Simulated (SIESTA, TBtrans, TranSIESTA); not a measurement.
# Transport through Pt(111) with the stacking steps - + - + -, part 2 of 2

A study of how the conductance of Pt(111) with the stacking steps - + - + - changes with the level of theory. The current runs along the third cell vector; the first and last atoms are layers of the leads.

SIESTA 5.4.2, TranSIESTA 5.4.2 and TBtrans 5.4.2; PBE, numerical atomic orbitals (DZP), PseudoDojo norm-conserving files converted to PSML; other levels are named step by step (the session's first sound run).

So far, transmission at the Fermi level: step 4 (T(E) at 0 V, case PBE, DZP) 1.11; step 6 (case periodic cell) 1.11; step 8 (case basis DZ) 1.08.

## Step 9: The junction at zero bias, case basis SZ

This step: PBE, numerical atomic orbitals (SZ), PseudoDojo norm-conserving files converted to PSML; open system by non-equilibrium Green functions (TranSIESTA 5.4.2).

Changed here: basis SZ. A smaller basis is cheaper as a rule and a larger one more complete; the conductance shows what that is worth. The electrode was run again at this level first.

The input, DEV.fdf:

```
SystemLabel DEV
NumberOfAtoms 18
NumberOfSpecies 1
%block ChemicalSpeciesLabel
  1 78 Pt
%endblock ChemicalSpeciesLabel
LatticeConstant 1.0 Ang
%block LatticeVectors
  2.807214 0.000000 0.000000
  1.403607 2.431119 0.000000
  0.000000 0.000000 41.257450
%endblock LatticeVectors
AtomicCoordinatesFormat Ang
%block AtomicCoordinatesAndAtomicSpecies
  0.000000 0.000000 1.146040 1
  1.403607 0.810373 3.438121 1
  2.807214 1.620746 5.730201 1
  0.000000 0.000000 8.022282 1
  1.403607 0.810373 10.314363 1
  2.807214 1.620746 12.606443 1
  1.403607 0.810373 14.898524 1
  2.807214 1.620746 17.190604 1
  1.403607 0.810373 19.482685 1
  2.807214 1.620746 21.774765 1
  1.403607 0.810373 24.066846 1
  2.807214 1.620746 26.358927 1
  0.000000 0.000000 28.651007 1
  1.403607 0.810373 30.943088 1
  2.807214 1.620746 33.235168 1
  0.000000 0.000000 35.527249 1
  1.403607 0.810373 37.819329 1
  2.807214 1.620746 40.111410 1
%endblock AtomicCoordinatesAndAtomicSpecies
XC.Functional GGA
XC.Authors PBE
PAO.BasisSize SZ
PAO.EnergyShift 0.01 Ry
PAO.SplitNorm 0.15
Mesh.Cutoff 300 Ry
ElectronicTemperature 300 K
Spin non-polarized
MaxSCFIterations 200
SCF.MustConverge true
SCF.DM.Tolerance 0.002
SCF.H.Tolerance 0.03 eV
TS.SCF.DM.Tolerance 0.0001
TS.SCF.H.Tolerance 2.205e-04 Ry
SCF.Mixer.Method Pulay
SCF.Mixer.Weight 0.05
SCF.Mixer.History 10
WriteMullikenPop 1
%block kgrid.MonkhorstPack
  10 0 0 0.0
  0 10 0 0.0
  0 0 2 0.0
%endblock kgrid.MonkhorstPack
%block TS.Elecs
  Left
  Right
%endblock TS.Elecs
%block TS.Elec.Left
  HS ELEC.TSHS
  DM-init bulk
  chemical-potential Left
  semi-inf-direction -A3
  electrode-position 1
  bulk true
  Eta 0.0001 eV
  Out-of-core true
  tbt.Out-of-core false
%endblock TS.Elec.Left
%block TS.Elec.Right
  HS ELEC.TSHS
  DM-init bulk
  chemical-potential Right
  semi-inf-direction +A3
  electrode-position end -1
  bulk true
  Eta 0.0001 eV
  Out-of-core true
  tbt.Out-of-core false
%endblock TS.Elec.Right
%block TS.ChemPots
  Left
  Right
%endblock TS.ChemPots
%block TS.ChemPot.Left
  mu V/2
  contour.eq
    begin
      C-Left
      T-Left
    end
%endblock TS.ChemPot.Left
%block TS.Contour.C-Left
  part circle
  from -120.0 eV + V/2 to -10 kT + V/2
  points 40
  method g-legendre
%endblock TS.Contour.C-Left
%block TS.Contour.T-Left
  part tail
  from prev to inf
  points 10
  method g-fermi
%endblock TS.Contour.T-Left
%block TS.ChemPot.Right
  mu -V/2
  contour.eq
    begin
      C-Right
      T-Right
    end
%endblock TS.ChemPot.Right
%block TS.Contour.C-Right
  part circle
  from -120.0 eV - V/2 to -10 kT - V/2
  points 40
  method g-legendre
%endblock TS.Contour.C-Right
%block TS.Contour.T-Right
  part tail
  from prev to inf
  points 10
  method g-fermi
%endblock TS.Contour.T-Right
TS.Elecs.Neglect.Principal true
TS.Contours.Eq.Pole 2.5 eV
%block TS.Contours.nEq
  neq
%endblock TS.Contours.nEq
%block TS.Contour.nEq.neq
  part line
  from -|V|/2 - 5 kT to |V|/2 + 5 kT
  delta 0.02 eV
  method mid-rule
%endblock TS.Contour.nEq.neq
Diag.ParallelOverK true
SaveElectrostaticPotential true
DM.UseSaveDM true
SolutionMethod transiesta
TS.Voltage 0 eV
TS.SCF.dQ.Converge false
TS.Contours.nEq.Eta 0.005 eV
```

Run with:

```bash
OMP_NUM_THREADS=1 mpirun -n 4 siesta DEV.fdf > sz.scf0.out
```

Wall time 34 s (4 MPI ranks of Arm Neoverse V2, shared host); peak memory 0.75 GiB.

The open region is not held to a fixed charge; it ends 2.7e-4 electron under neutrality, which is small.

## Step 10: Transmission at zero bias, case basis SZ

This step: PBE, numerical atomic orbitals (SZ), PseudoDojo norm-conserving files converted to PSML; open system by non-equilibrium Green functions (TBtrans 5.4.2).

The input, TBT.fdf:

```
TS.Voltage 0 eV
%block TBT.k
  18 0 0 0.0
  0 18 0 0.0
  0 0 1 0.0
%endblock TBT.k
%block TBT.Contour.line
  from -1.02 eV to 1.02 eV
  delta 0.04 eV
  method mid-rule
%endblock TBT.Contour.line
TBT.T.Bulk true
TBT.DOS.Gf true
TBT.T.Eig 0
TBT.Elecs.Eta 0.0001 eV
%include DEV.fdf
```

Run with:

```bash
OMP_NUM_THREADS=1 mpirun -n 4 tbtrans TBT.fdf > sz.tbt0.out
```

Elapsed: 9.6 s, on 4 MPI ranks; peak memory 0.2 GiB.

One spin. Transmission against energy, zero at the Fermi level:

energy (eV), transmission and a bar from the least value:
```
   -1.000       1.42 ########################
   -0.920       1.37 #######################
   -0.880       1.39 #######################
   -0.800       1.47 #########################
   -0.720       1.54 ############################
   -0.640       1.63 ##############################
   -0.600       1.58 ############################
   -0.520       1.62 ##############################
   -0.440       1.60 #############################
   -0.360       1.49 ##########################
   -0.320       1.54 ###########################
   -0.240       1.41 ########################
   -0.160       1.17 ##################
   -0.120       1.16 #################
   -0.040       1.04 ##############
    0.000       0.93 ###########
    0.040       0.91 ###########
    0.120       0.85 #########
    0.160       0.75 ######
    0.240       0.64 ###
    0.320       0.54 #
    0.360       0.52 
    0.440       0.52 
    0.520       0.52 
    0.600       0.52 
    0.640       0.52 
    0.720       0.52 
    0.800       0.52 
    0.880       0.52 
    0.920       0.52 
    1.000       0.52
```

The conductance is 0.960 G0, 14 % under that of the case PBE, DZP. Per area that is a resistance of 9.2e-4 Ω µm², or 0.345 fΩ m² once the contact resistance of the lead's 1.537 channels (thermal mean) is taken off.

## Step 11: Self-consistent junction, 0 V

This step: PBE, numerical atomic orbitals (TZP), PseudoDojo norm-conserving files converted to PSML; open system by non-equilibrium Green functions (TranSIESTA 5.4.2).

Changed here: basis TZP, energy shift 0.002 Ry. A smaller basis is cheaper as a rule and a larger one more complete; the conductance shows what that is worth. The electrode was run again at this level first.

Changes to DEV.fdf since step 9:

```diff
@@ -35,4 +35,4 @@
 XC.Authors PBE
-PAO.BasisSize SZ
-PAO.EnergyShift 0.01 Ry
+PAO.BasisSize TZP
+PAO.EnergyShift 0.002 Ry
 PAO.SplitNorm 0.15
```

Run with:

```bash
OMP_NUM_THREADS=1 mpirun -n 4 siesta DEV.fdf > long.scf0.out
```

Elapsed: 60 min, on 4 MPI ranks; peak memory 1.6 GiB.

The run stopped without converging, so none of its numbers is a property of the system.

The cycle did not converge within its cap.

## Step 12: The ladder of levels

This step: transmission of one junction over levels of basis, functional and code, with cost (SIESTA post-processed).

The levels are set side by side. They share one geometry, unless a row names other leads, so they differ by the settings that each row names.

Times from shared hosts. Ladder, by row:

```
        level  program  T at E_F, sum over listed spins  conductance (G0)  r.m.s. of T(E) from the first row  core-minutes, all zero-bias steps
     PBE, DZP  TBtrans                            1.114             1.112                                  0                              20.69
periodic cell  TBtrans                            1.112             1.109                           0.002831                              15.43
     basis DZ  TBtrans                            1.083             1.085                             0.1146                              11.37
     basis SZ  TBtrans                           0.9307            0.9597                              0.211                               3.09
```

1e-10 stands for smaller values and for energies where a level's lead has no channel. Table of transmission by energy, zero at the Fermi level:

```
energy (eV)  PBE, DZP  periodic cell  basis DZ  basis SZ
     -1.000      1.13           1.13      1.36      1.42
     -0.920      1.08           1.07      1.25      1.37
     -0.800      1.01           1.01      1.24      1.47
     -0.680      1.15           1.15      1.35      1.60
     -0.600      1.29           1.29      1.47      1.58
     -0.520      1.38           1.38      1.53      1.62
     -0.440      1.44           1.44      1.49      1.60
     -0.400      1.42           1.42      1.55      1.53
     -0.280      1.50           1.50      1.55      1.46
     -0.240      1.54           1.54      1.54      1.41
     -0.200      1.48           1.48      1.52      1.26
     -0.120      1.26           1.26      1.29      1.16
      0.000      1.11           1.11      1.08     0.931
      0.120     0.958          0.957     0.894     0.849
      0.200     0.733          0.738     0.641     0.639
      0.280     0.647          0.641     0.588     0.592
      0.400     0.554          0.553     0.519     0.521
      0.520     0.549          0.549     0.518     0.521
      0.600     0.551          0.551     0.520     0.521
      0.680     0.543          0.544     0.521     0.521
      0.800     0.567          0.565     0.523     0.521
      0.920     0.624          0.622     0.601     0.521
      1.000     0.641          0.641     0.623     0.521
```

## Step 13: The electrode run with other settings

This step: PBE, numerical atomic orbitals (6-31G), PseudoDojo norm-conserving files converted to PSML; periodic bulk run (SIESTA 5.4.2).

System of this step: principal layer of the lead. The structure is cubic, space group Fm-3m (No. 225). Conventional cell: a = 3.970 Å, b = 3.970 Å, c = 3.970 Å, α = 90.00°, β = 90.00°, γ = 90.00°. Pt has 12 Pt at 2.81 Å nearest.

The input, ELEC.fdf:

```
SystemLabel ELEC
NumberOfAtoms 3
NumberOfSpecies 1
%block ChemicalSpeciesLabel
  1 78 Pt
%endblock ChemicalSpeciesLabel
LatticeConstant 1.0 Ang
%block LatticeVectors
  2.807214 0.000000 0.000000
  1.403607 2.431119 0.000000
  0.000000 0.000000 6.876242
%endblock LatticeVectors
AtomicCoordinatesFormat Ang
%block AtomicCoordinatesAndAtomicSpecies
  0.000000 0.000000 1.146040 1
  1.403607 0.810373 3.438121 1
  2.807214 1.620746 5.730201 1
%endblock AtomicCoordinatesAndAtomicSpecies
XC.Functional GGA
XC.Authors PBE
PAO.BasisSize 6-31G
PAO.EnergyShift 0.01 Ry
PAO.SplitNorm 0.15
Mesh.Cutoff 300 Ry
ElectronicTemperature 300 K
Spin non-polarized
MaxSCFIterations 60
SCF.MustConverge true
SCF.DM.Tolerance 0.0001
SCF.H.Tolerance 0.001 eV
SCF.Mixer.Method Pulay
SCF.Mixer.Weight 0.05
SCF.Mixer.History 10
WriteMullikenPop 1
%block kgrid.MonkhorstPack
  10 0 0 0.0
  0 10 0 0.0
  0 0 14 0.0
%endblock kgrid.MonkhorstPack
Diag.ParallelOverK true
TS.HS.Save true
TS.DE.Save true
```

Run with:

```bash
OMP_NUM_THREADS=1 mpirun -n 4 siesta ELEC.fdf > dzp.v0.lead.out
```

Run time: 0.51 s. Hardware: 4 MPI ranks; peak memory 0.21 GiB.

The input was rejected at the start.

The fault put into the input: an unknown basis size (basis = "6-31G").

The program knows SZ, DZ, TZ and their polarised forms alone.

## Step 14: Summary of results

```json
{
  "conductance, PBE, DZP": "1.11 G₀",
  "conductance, periodic cell": "1.11 G₀",
  "conductance, basis DZ": "1.08 G₀",
  "conductance, basis SZ": "0.960 G₀"
}
```

In words: The conductance is 1.11 G0 by PBE, DZP and spans 0.960 (basis SZ) to 1.11 G0 (PBE, DZP) over the 4 levels of the ladder counted here; side tests aren't counted. So the choice matters moderately. In the case PBE, DZP the junction passes 63 % of what the lead's channels allow. Among rungs that give a conductance the cost spans 3.1 to 21 core-minutes on shared hosts, where costs within about 30 % count as alike and the number of cycles enters too; among the ladder's rungs the cheapest within 10 % of the conductance by PBE, DZP is basis DZ, a match at the Fermi level that need not hold over the whole curve. The geometry stands as built, unrelaxed. The transverse mesh and the energy step were not refined, so the conductance is not shown to be converged. TranSIESTA warns that the electrodes have fewer than the 20 k-points along the current that it recommends. Spin-orbit coupling is left out. Of the session's 16 records, 4 are not shown: repeated electrode runs and relaxations, cycles of the same form as earlier ones, some side tests of settings, or summaries that rest on unsound runs.

[Logs are printed without paths, hosts, clocks, repeated set-up lines and the standing remarks that a program may print on its own settings, such as how far it seeks lower states.]

[Hosts, paths, dates, database ids (printed as entryN), source tags and the programs' standing remarks are cut or masked in the printed files.]
